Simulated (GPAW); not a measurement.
## Geometry or basis: what sets the conductance of a Cu chain with CO on top of one atom

Aim: the conductance of a Cu chain with CO on top of one atom after relaxation, and whether geometry, basis or functional moves it most.

Calculated with GPAW 26.7.0; GPAW LCAO, PAW setups; relaxation of the junction within the symmetry of its start, lead ends held, in the first sound run; inputs show where later runs differ.

### 1. Set-up

The cell holds 15 atoms: 13 Cu, 1 C and 1 O. Its edges and angles: a = 9.000 Å, b = 9.000 Å, c = 29.900 Å, α = 90.0°, β = 90.0°, γ = 90.0°. Regions: left lead, 6 atoms (6 Cu); channel, 3 atoms (1 Cu, 1 C and 1 O); right lead, 6 atoms (6 Cu). Vacuum lies along a and b. The structure is stacked along c, and the current runs across the ab planes.

Structure file:

```cif
data_structure
_symmetry_space_group_name_H-M 'P 1'
_symmetry_Int_Tables_number 1
_cell_length_a 9.0000
_cell_length_b 9.0000
_cell_length_c 29.9000
_cell_angle_alpha 90.000
_cell_angle_beta 90.000
_cell_angle_gamma 90.000
_cell_volume 2421.90
loop_
_atom_site_label
_atom_site_type_symbol
_atom_site_fract_x
_atom_site_fract_y
_atom_site_fract_z
_atom_site_occupancy
Cu1 Cu 0.50000 0.50000 0.03846 1
Cu2 Cu 0.50000 0.50000 0.11538 1
Cu3 Cu 0.50000 0.50000 0.19231 1
Cu4 Cu 0.50000 0.50000 0.26923 1
Cu5 Cu 0.50000 0.50000 0.34615 1
Cu6 Cu 0.50000 0.50000 0.42308 1
Cu7 Cu 0.50000 0.50000 0.50000 1
C8 C 0.68128 0.50000 0.50000 1
O9 O 0.81017 0.50000 0.50000 1
Cu10 Cu 0.50000 0.50000 0.57692 1
Cu11 Cu 0.50000 0.50000 0.65385 1
Cu12 Cu 0.50000 0.50000 0.73077 1
Cu13 Cu 0.50000 0.50000 0.80769 1
Cu14 Cu 0.50000 0.50000 0.88462 1
Cu15 Cu 0.50000 0.50000 0.96154 1
```

### 2. Relaxing the atoms

Transmission follows bond lengths closely, so the atoms between the held lead ends are relaxed first, within whatever symmetry the start has.

run.py

```python
import json
from ase import Atoms
from ase.constraints import FixAtoms
from ase.optimize import BFGS
from gpaw import GPAW, FermiDirac

device = Atoms(
    ['Cu', 'Cu', 'Cu', 'Cu', 'Cu', 'Cu', 'Cu', 'C', 'O', 'Cu', 'Cu', 'Cu', 'Cu', 'Cu', 'Cu'],
    positions=[
        [4.50000, 4.50000, 1.15000],
        [4.50000, 4.50000, 3.45000],
        [4.50000, 4.50000, 5.75000],
        [4.50000, 4.50000, 8.05000],
        [4.50000, 4.50000, 10.35000],
        [4.50000, 4.50000, 12.65000],
        [4.50000, 4.50000, 14.95000],
        [6.13150, 4.50000, 14.95000],
        [7.29150, 4.50000, 14.95000],
        [4.50000, 4.50000, 17.25000],
        [4.50000, 4.50000, 19.55000],
        [4.50000, 4.50000, 21.85000],
        [4.50000, 4.50000, 24.15000],
        [4.50000, 4.50000, 26.45000],
        [4.50000, 4.50000, 28.75000]],
    cell=[[9.0, 0.0, 0.0], [0.0, 9.0, 0.0], [0.0, 0.0, 29.9]],
    pbc=True)

device.set_constraint(FixAtoms([0, 1, 2, 3, 4, 10, 11, 12, 13, 14]))
device.calc = GPAW(mode='lcao', basis='dzp', xc='PBE', h=0.18,
                   kpts={'size': (1, 1, 3), 'gamma': True},
                   symmetry={'tolerance': 1e-3, 'extra_ids': [1, 1, 1, 1, 1, 0, 0, 0, 0, 0, 1, 1, 1, 1, 1]},
                   occupations=FermiDirac(0.1), maxiter=250,
                   mixer=dict(beta=0.1, nmaxold=8, weight=100.0),
                   convergence=dict(density=0.0001), txt='relax.txt')
path = []
opt = BFGS(device, maxstep=0.15)
opt.attach(lambda: path.append((device.get_potential_energy(), device.positions.tolist(), device.get_forces().tolist())))
relaxed = bool(opt.run(fmax=0.05, steps=50))
json.dump(dict(relaxed=relaxed, path=path, positions=device.positions.tolist(), moments=device.get_magnetic_moments().tolist(),
               forces=device.get_forces(apply_constraint=False).tolist()), open('result.json', 'w'))
```

Run with:

```
$ OMP_NUM_THREADS=1 OPENBLAS_NUM_THREADS=1 python run.py
```

Output:

```text
Step          Energy          fmax
BFGS:    0      -29.422301        4.827747
BFGS:    1      -29.718559        3.510782
BFGS:    2      -29.720681        4.437993
BFGS:    3      -29.846010        1.089507
BFGS:    4      -29.853993        0.207531
BFGS:    5      -29.856287        0.226593
BFGS:    6      -29.863108        0.450344
BFGS:    7      -29.867919        0.440198
BFGS:    8      -29.726286        2.895706
BFGS:    9      -29.942954        0.413367
BFGS:   10      -29.966286        0.304994
BFGS:   11      -30.009021        0.957677
BFGS:   12      -30.036145        0.786032
BFGS:   13      -30.085713        0.357123
BFGS:   14      -30.089301        0.118094
BFGS:   15      -30.089827        0.117721
BFGS:   16      -30.090587        0.192853
BFGS:   17      -30.091462        0.106477
BFGS:   18      -30.091728        0.053534
BFGS:   19      -30.091730        0.206036
BFGS:   20      -30.092037        0.113523
BFGS:   21      -30.092178        0.099517
BFGS:   22      -30.092460        0.121033
BFGS:   23      -30.058776        0.916372
BFGS:   24      -30.095210        0.144613
BFGS:   25      -30.095932        0.048415
```

Wall time 10 min (1 thread of Arm Neoverse V1, shared host); peak memory 1.3 GiB.

This run has no spin polarisation, although Cu can carry a moment.

Step by step (22 of 26):

```tsv
step	energy less that of the first step (eV)	largest force (eV/Å)
1	0.0000	4.8277
2	-0.2915	3.5108
3	-0.2903	4.4380
5	-0.4232	0.2075
6	-0.4260	0.2266
7	-0.4330	0.4503
8	-0.4384	0.4402
9	-0.3069	2.8957
11	-0.5460	0.3050
12	-0.5949	0.9577
13	-0.6236	0.7860
14	-0.6759	0.3571
15	-0.6784	0.1181
16	-0.6791	0.1177
18	-0.6809	0.1065
19	-0.6811	0.0535
20	-0.6808	0.2060
21	-0.6813	0.1135
22	-0.6816	0.0995
24	-0.6458	0.9164
25	-0.6843	0.1446
26	-0.6852	0.0484
```

The atoms that moved most (Å):

```tsv
atom	dx	dy	dz	length
Cu10	0.522	0.000	-0.082	0.528
Cu6	0.522	0.000	0.082	0.528
Cu7	-0.294	0.000	0.000	0.294
C8	-0.063	0.000	0.000	0.063
O9	-0.035	0.000	0.000	0.035
```

The relaxation lowered the energy of the cell by 0.685 eV (energies extrapolated to zero smearing; the optimiser's log prints free energies). The largest force left on a free atom is 0.048 eV/Å.

### 3. Double-zeta polarised basis

The script solves lead and junction separately, takes H and S in the orbital basis, and joins semi-infinite leads through their self-energies; the dzp basis is the working standard.

This step: GPAW LCAO, PAW setups; Landauer transmission from Green's functions with principal layers (ASE), zero bias (GPAW 26.7.0).

run.py

```python
import json
import numpy as np
from ase import Atoms
from ase.transport.calculators import TransportCalculator
from gpaw import GPAW, FermiDirac
from gpaw.lcao.tools import get_lcao_hamiltonian
from scipy.linalg import eigh

# The junction with lead layers at both ends, along the third cell vector
device = Atoms(
    ['Cu', 'Cu', 'Cu', 'Cu', 'Cu', 'Cu', 'Cu', 'C', 'O', 'Cu', 'Cu', 'Cu', 'Cu', 'Cu', 'Cu'],
    positions=[
        [4.50000, 4.50000, 1.15000],
        [4.50000, 4.50000, 3.45000],
        [4.50000, 4.50000, 5.75000],
        [4.50000, 4.50000, 8.05000],
        [4.50000, 4.50000, 10.35000],
        [5.02182, 4.50000, 12.73223],
        [4.20638, 4.50000, 14.95000],
        [6.06828, 4.50000, 14.95000],
        [7.25603, 4.50000, 14.95000],
        [5.02182, 4.50000, 17.16777],
        [4.50000, 4.50000, 19.55000],
        [4.50000, 4.50000, 21.85000],
        [4.50000, 4.50000, 24.15000],
        [4.50000, 4.50000, 26.45000],
        [4.50000, 4.50000, 28.75000]],
    cell=[[9.0, 0.0, 0.0], [0.0, 9.0, 0.0], [0.0, 0.0, 29.9]],
    pbc=True)

# One principal layer of the lead: the first 3 atoms of the device
lead = Atoms(
    ['Cu', 'Cu', 'Cu'],
    positions=[
        [4.50000, 4.50000, 1.15000],
        [4.50000, 4.50000, 3.45000],
        [4.50000, 4.50000, 5.75000]],
    cell=[[9.0, 0.0, 0.0], [0.0, 9.0, 0.0], [0.0, 0.0, 6.9]],
    pbc=True)

settings = dict(mode='lcao', basis='dzp', xc='PBE', h=0.18,
                occupations=FermiDirac(0.1), maxiter=250,
                mixer=dict(beta=0.1, nmaxold=8, weight=100.0),
                convergence=dict(density=0.0001))
energies = np.arange(-2, 2 + 1e-9, 0.025)
eta = 0.0001
n1, n2 = 1, 1
# k and -k transmit alike, so half of the mesh across the current serves
mesh = [(i, j) for i in range(n1) for j in range(n2) if (i, j) <= (-i % n1, -j % n2)]
weights = np.array([1 if (i, j) == (-i % n1, -j % n2) else 2 for i, j in mesh]) / (n1 * n2)

# [... helper functions left out ...]
fermi_lead = ground_state(lead, (1, 1, 16), 'lead.txt')
fermi_device = ground_state(device, (1, 1, 3), 'device.txt')
# [... loop over the mesh left out, but for ...]
        # Shift the lead onto the potential of the device's first layer
        shift = ((H[:, 0, 0] - H0[:, 0, 0]) / S0[0, 0]).real.mean()
# [...]
kT = 8.617333e-5 * 300
bias = [0.1, 0.2, 0.5, 1.0, 1.5, 2.0]
# [... integrals and printing left out ...]
```

Output:

```text
basis functions: device 221, principal layer 45
Fermi level: lead -3.6823 eV, device -3.4248 eV; lead shifted by -0.0080 eV
largest coupling past the next layer 4.59e-05 eV, largest misfit of the first layer 0.013 eV
  E-E_F (eV)   T (one spin)  [channel counts left out]
    -2.000    2.0576e-01
    -1.975    2.0534e-01
    -1.950    2.0342e-01
    -1.925    2.0001e-01
    -1.900    1.9531e-01
    -1.875    1.9003e-01
    -1.850    1.8603e-01
    -1.825    1.8915e-01
    -1.800    2.2533e-01
    -1.775    6.2645e-01
    -1.750    1.9568e-02
    -1.725    9.5249e-02
    -1.700    1.7855e-01
    -1.675    3.6478e-01
    -1.650    7.6930e-01
    -1.625    1.4175e+00
[...]
1.825    3.8799e-01
     1.850    3.8234e-01
     1.875    3.7654e-01
     1.900    3.7061e-01
     1.925    3.6456e-01
     1.950    3.5842e-01
     1.975    3.5218e-01
     2.000    3.4586e-01
conductance at 300 K: 0.75659 G0 a cell; thermopower 5.775 uV/K
current from the zero-bias T(E) at 0.1 V: 5.8585 uA
current from the zero-bias T(E) at 0.2 V: 11.696 uA
current from the zero-bias T(E) at 0.5 V: 28.767 uA
current from the zero-bias T(E) at 1.0 V: 51.882 uA
current from the zero-bias T(E) at 1.5 V: 67.975 uA
current from the zero-bias T(E) at 2.0 V: 87.312 uA
```

It took 75 s on 1 thread; peak memory 1.4 GiB.

This step gave:

- conductance: 0.7566 G₀
- largest coupling past the next principal layer: 4.59e-5 eV
- largest misfit of the first principal layer: 0.01306 eV
- shift that aligns the lead: -0.007971 eV
- basis functions of the junction: 221
- basis functions of a principal layer: 45
- transmission at the Fermi level (one spin): 0.7579

One spin. The transmission, zone mean by energy, zero at the Fermi level:

energy (eV), transmission, zone mean and a bar:
```
   -2.000       0.21 ###
   -1.900       0.20 ###
   -1.800       0.23 ###
   -1.775       0.63 #########
   -1.700       0.18 ##
   -1.600       1.94 #############################
   -1.575       2.04 ##############################
   -1.500       1.46 #####################
   -1.400       0.92 #############
   -1.300       1.22 ##################
   -1.250       1.50 ######################
   -1.200       1.03 ###############
   -1.100       0.79 ###########
   -1.000       0.84 ############
   -0.900       0.83 ############
   -0.800       0.80 ############
   -0.700       0.78 ###########
   -0.600       0.78 ###########
   -0.500       0.82 ############
   -0.400       0.84 ############
   -0.300       0.88 #############
   -0.250       0.89 #############
   -0.200       0.86 #############
   -0.100       0.81 ############
    0.000       0.76 ###########
    0.100       0.69 ##########
    0.200       0.60 #########
    0.300       0.47 #######
    0.400       0.31 ####
    0.500       0.13 ##
    0.600       0.01 
    0.700       0.02 
    0.800       0.10 #
    0.900       0.21 ###
    1.000       0.30 ####
    1.100       0.37 #####
    1.200       0.41 ######
    1.300       0.43 ######
    1.400       0.44 ######
    1.500       0.44 ######
    1.600       0.43 ######
    1.700       0.41 ######
    1.800       0.39 ######
    1.900       0.37 #####
    2.000       0.35 #####
```

Not self-consistent under bias; the bias window is split evenly. The current through one cell, from the zero-bias transmission by bias:

```tsv
bias (V)	current through one cell, from the zero-bias transmission (μA)
0.100	5.86
0.200	11.7
0.500	28.8
1.000	51.9
1.500	68.0
2.000	87.3
```

The transmission of the three most open eigenchannels by energy, zero at the Fermi level:

```tsv
energy (eV)	channel 1	channel 2	channel 3
-2.000	0.206	0	0
-1.900	0.195	0	0
-1.800	0.225	3.8e-12	0
-1.700	0.158	0.0208	3.2e-5
-1.600	0.966	0.902	0.0761
-1.500	0.786	0.371	0.301
-1.400	0.551	0.205	0.166
-1.300	0.956	0.199	0.0649
-1.200	0.701	0.322	0.00363
-1.100	0.765	0.0164	0.00883
-1.000	0.822	0.0112	0.00620
-0.900	0.814	0.00789	0.00478
-0.800	0.786	0.00607	0.00429
-0.700	0.767	0.00585	0.00446
-0.600	0.770	0.00591	0.00529
-0.500	0.813	0.00343	0.00311
-0.400	0.832	0.00820	0.00348
-0.300	0.865	0.00875	0.00315
-0.200	0.853	0.00554	0.00231
-0.100	0.812	1.2e-11	2.5e-12
0.000	0.758	0	0
0.100	0.693	0	0
0.200	0.602	0	0
0.300	0.474	0	0
0.400	0.306	0	0
0.500	0.129	0	0
0.600	0.0139	0	0
0.700	0.0153	0	0
0.800	0.103	0	0
0.900	0.212	0	0
1.000	0.304	0	0
1.100	0.369	0	0
1.200	0.411	0	0
1.300	0.434	0	0
1.400	0.442	0	0
1.500	0.440	0	0
1.600	0.429	0	0
1.700	0.414	0	0
1.800	0.393	0	0
1.900	0.371	0	0
2.000	0.346	0	0
```

Couplings past the next layer reach 4.6e-5 eV, small enough to drop; the matrix elements of the cell's first layer differ from the bulk lead's by up to 0.013 eV. That layer keeps its own values in the calculation, and only beyond it is the lead taken as perfect. The Fermi levels of lead and junction count from different zeros of potential, one for each periodic cell; with both set to zero, the small remaining shift is what aligns them. By hand: G = 0.7566 × 77.48 μS = 58.6 μS, a resistance of 17.1 kΩ; at 0.1 V a linear junction would pass 5.86 μA, and the integral over the bias window gives 5.86 μA.

### 4. GPAW, szp: basis = "szp(dzp)"

The second zeta is dropped, the polarisation orbitals stay.

Changes to run.py since step 3:

```diff
@@ -40,3 +40,3 @@
 
-settings = dict(mode='lcao', basis='dzp', xc='PBE', h=0.18,
+settings = dict(mode='lcao', basis='szp(dzp)', xc='PBE', h=0.18,
                 occupations=FermiDirac(0.1), maxiter=250,
```

Output:

```text
basis functions: device 135, principal layer 27
Fermi level: lead -3.7196 eV, device -3.4560 eV; lead shifted by -0.0108 eV
largest coupling past the next layer 4.61e-05 eV, largest misfit of the first layer 0.014 eV
  E-E_F (eV)   T (one spin)  [channel counts left out]
    -2.000    3.1946e-01
    -1.975    3.2457e-01
    -1.950    3.2857e-01
    -1.925    3.3142e-01
    -1.900    3.3316e-01
    -1.875    3.3400e-01
    -1.850    3.3461e-01
    -1.825    3.3663e-01
    -1.800    3.4455e-01
    -1.775    3.7349e-01
    -1.750    5.2165e-01
    -1.725    9.9805e-01
    -1.700    5.8791e-01
    -1.675    4.3885e-01
    -1.650    4.3553e-01
    -1.625    5.2331e-01
[...]
1.825    2.4741e-01
     1.850    2.4313e-01
     1.875    2.3868e-01
     1.900    2.3408e-01
     1.925    2.2935e-01
     1.950    2.2450e-01
     1.975    2.1954e-01
     2.000    2.1450e-01
conductance at 300 K: 0.86266 G0 a cell; thermopower 3.01 uV/K
current from the zero-bias T(E) at 0.1 V: 6.6839 uA
current from the zero-bias T(E) at 0.2 V: 13.368 uA
current from the zero-bias T(E) at 0.5 V: 33.205 uA
current from the zero-bias T(E) at 1.0 V: 62.272 uA
current from the zero-bias T(E) at 1.5 V: 82.131 uA
current from the zero-bias T(E) at 2.0 V: 98.754 uA
```

Elapsed: 67 s, on 1 thread; peak memory 1.4 GiB.

Numbers from this step:

| Property | Result |
| --- | --- |
| conductance | 0.8627 G₀ |
| largest coupling past the next principal layer | 4.61e-5 eV |
| largest misfit of the first principal layer | 0.01371 eV |
| shift that aligns the lead | -0.01082 eV |
| basis functions of the junction | 135 |
| basis functions of a principal layer | 27 |
| transmission at the Fermi level (one spin) | 0.8628 |

One spin. The transmission, zone mean by energy, zero at the Fermi level:

```tsv
energy (eV)	transmission, zone mean
-2.000	0.319
-1.800	0.345
-1.725	0.998
-1.600	0.740
-1.525	1.80
-1.400	1.12
-1.200	1.11
-1.175	1.25
-1.000	0.798
-0.800	0.826
-0.600	0.847
-0.400	0.904
-0.225	0.948
-0.200	0.925
0.000	0.863
0.200	0.775
0.400	0.574
0.600	0.203
0.800	9.8e-5
1.000	0.109
1.200	0.223
1.400	0.272
1.500	0.278
1.600	0.275
1.800	0.252
2.000	0.214
```

Not self-consistent under bias; the bias window is split evenly. Table of current through one cell, from the zero-bias transmission by bias:

```tsv
bias (V)	current through one cell, from the zero-bias transmission (μA)
0.100	6.68
0.200	13.4
0.500	33.2
1.000	62.3
1.500	82.1
2.000	98.8
```

Table of transmission of the three most open eigenchannels by energy, zero at the Fermi level:

```tsv
energy (eV)	channel 1	channel 2	channel 3
-2.000	0.319	0	0
-1.900	0.333	0	0
-1.800	0.345	1.0e-12	0
-1.700	0.557	0.0287	0.00267
-1.600	0.618	0.119	0.00266
-1.500	0.913	0.763	0.103
-1.400	0.465	0.376	0.281
-1.300	0.520	0.494	0.117
-1.200	0.976	0.0744	0.0568
-1.100	0.536	0.0190	0.0186
-1.000	0.780	0.0109	0.00643
-0.900	0.808	0.00803	0.00494
-0.800	0.816	0.00616	0.00414
-0.700	0.824	0.00591	0.00390
-0.600	0.835	0.00682	0.00428
-0.500	0.857	0.00839	0.00592
-0.400	0.893	0.00648	0.00468
-0.300	0.923	0.00801	0.00480
-0.200	0.918	0.00391	0.00371
-0.100	0.899	1.4e-10	9.2e-11
0.000	0.863	0	0
0.100	0.827	0	0
0.200	0.775	0	0
0.300	0.696	0	0
0.400	0.574	0	0
0.500	0.402	0	0
0.600	0.203	0	0
0.700	0.0485	0	0
0.800	9.8e-5	0	0
0.900	0.0388	0	0
1.000	0.109	0	0
1.100	0.174	0	0
1.200	0.223	0	0
1.300	0.255	0	0
1.400	0.272	0	0
1.500	0.278	0	0
1.600	0.275	0	0
1.700	0.266	0	0
1.800	0.252	0	0
1.900	0.234	0	0
2.000	0.214	0	0
```

The conductance, 0.863 G₀, lies 14 % above that of the dzp run.

### 5. GPAW, sz: basis = "sz(dzp)"

One function for each valence shell of the setup, as for a first survey of a large system.

Changes to run.py since step 4:

```diff
@@ -40,3 +40,3 @@
 
-settings = dict(mode='lcao', basis='szp(dzp)', xc='PBE', h=0.18,
+settings = dict(mode='lcao', basis='sz(dzp)', xc='PBE', h=0.18,
                 occupations=FermiDirac(0.1), maxiter=250,
```

Output:

```text
basis functions: device 86, principal layer 18
Fermi level: lead -3.5176 eV, device -3.2317 eV; lead shifted by -0.0169 eV
largest coupling past the next layer 4.64e-05 eV, largest misfit of the first layer 0.016 eV
  E-E_F (eV)   T (one spin)  [channel counts left out]
    -2.000    2.9765e-01
    -1.975    2.8378e-01
    -1.950    2.6675e-01
[...]
1.975    2.7323e-01
     2.000    2.6411e-01
conductance at 300 K: 0.81314 G0 a cell; thermopower 5.059 uV/K
current from the zero-bias T(E) at 0.1 V: 6.2895 uA
current from the zero-bias T(E) at 0.2 V: 12.511 uA
current from the zero-bias T(E) at 0.5 V: 29.951 uA
current from the zero-bias T(E) at 1.0 V: 51.449 uA
current from the zero-bias T(E) at 1.5 V: 69.886 uA
current from the zero-bias T(E) at 2.0 V: 92.947 uA
```

The job ended after 55 s (1 thread; peak memory 1.3 GiB).

This step gave:

```
conductance                                    : 0.8131 G₀
largest coupling past the next principal layer : 4.64e-5 eV
largest misfit of the first principal layer    : 0.01643 eV
shift that aligns the lead                     : -0.01688 eV
basis functions of the junction                : 86
basis functions of a principal layer           : 18
transmission at the Fermi level (one spin)     : 0.8168
```

The conductance, 0.813 G₀, lies 7.5 % above that of the dzp run.

### 6. RPBE in the dzp basis: xc = "RPBE"

Back in the dzp basis, the functional changes from PBE to RPBE, to set the spread between functionals beside that between bases.

Changes to run.py since step 5:

```diff
@@ -40,3 +40,3 @@
 
-settings = dict(mode='lcao', basis='sz(dzp)', xc='PBE', h=0.18,
+settings = dict(mode='lcao', basis='dzp', xc='RPBE', h=0.18,
                 occupations=FermiDirac(0.1), maxiter=250,
```

Output:

```text
basis functions: device 221, principal layer 45
Fermi level: lead -3.5229 eV, device -3.2656 eV; lead shifted by -0.0085 eV
largest coupling past the next layer 5.01e-05 eV, largest misfit of the first layer 0.013 eV
  E-E_F (eV)   T (one spin)  [channel counts left out]
    -2.000    2.0209e-01
    -1.975    2.0135e-01
    -1.950    1.9901e-01
[...]
1.975    3.5184e-01
     2.000    3.4567e-01
conductance at 300 K: 0.75124 G0 a cell; thermopower 5.821 uV/K
current from the zero-bias T(E) at 0.1 V: 5.817 uA
current from the zero-bias T(E) at 0.2 V: 11.613 uA
current from the zero-bias T(E) at 0.5 V: 28.562 uA
current from the zero-bias T(E) at 1.0 V: 51.486 uA
current from the zero-bias T(E) at 1.5 V: 67.476 uA
current from the zero-bias T(E) at 2.0 V: 86.719 uA
```

Wall time 68 s (1 thread); peak memory 1.4 GiB.

Numbers from this step:

* conductance: 0.7512 G₀
* largest coupling past the next principal layer: 5.01e-5 eV
* largest misfit of the first principal layer: 0.01328 eV
* shift that aligns the lead: -0.008475 eV
* basis functions of the junction: 221
* basis functions of a principal layer: 45
* transmission at the Fermi level (one spin): 0.7526

The conductance, 0.751 G₀, lies 0.7 % below that of the dzp run.

(Continued in part 2 of 2.)

[Logs are printed without paths, hosts, clocks, repeated set-up lines and the standing remarks that a program may print on its own settings, such as how far it seeks lower states.]

[Hosts, paths, dates, database ids (printed as entryN), source tags and the programs' standing remarks are cut or masked in the printed files.]
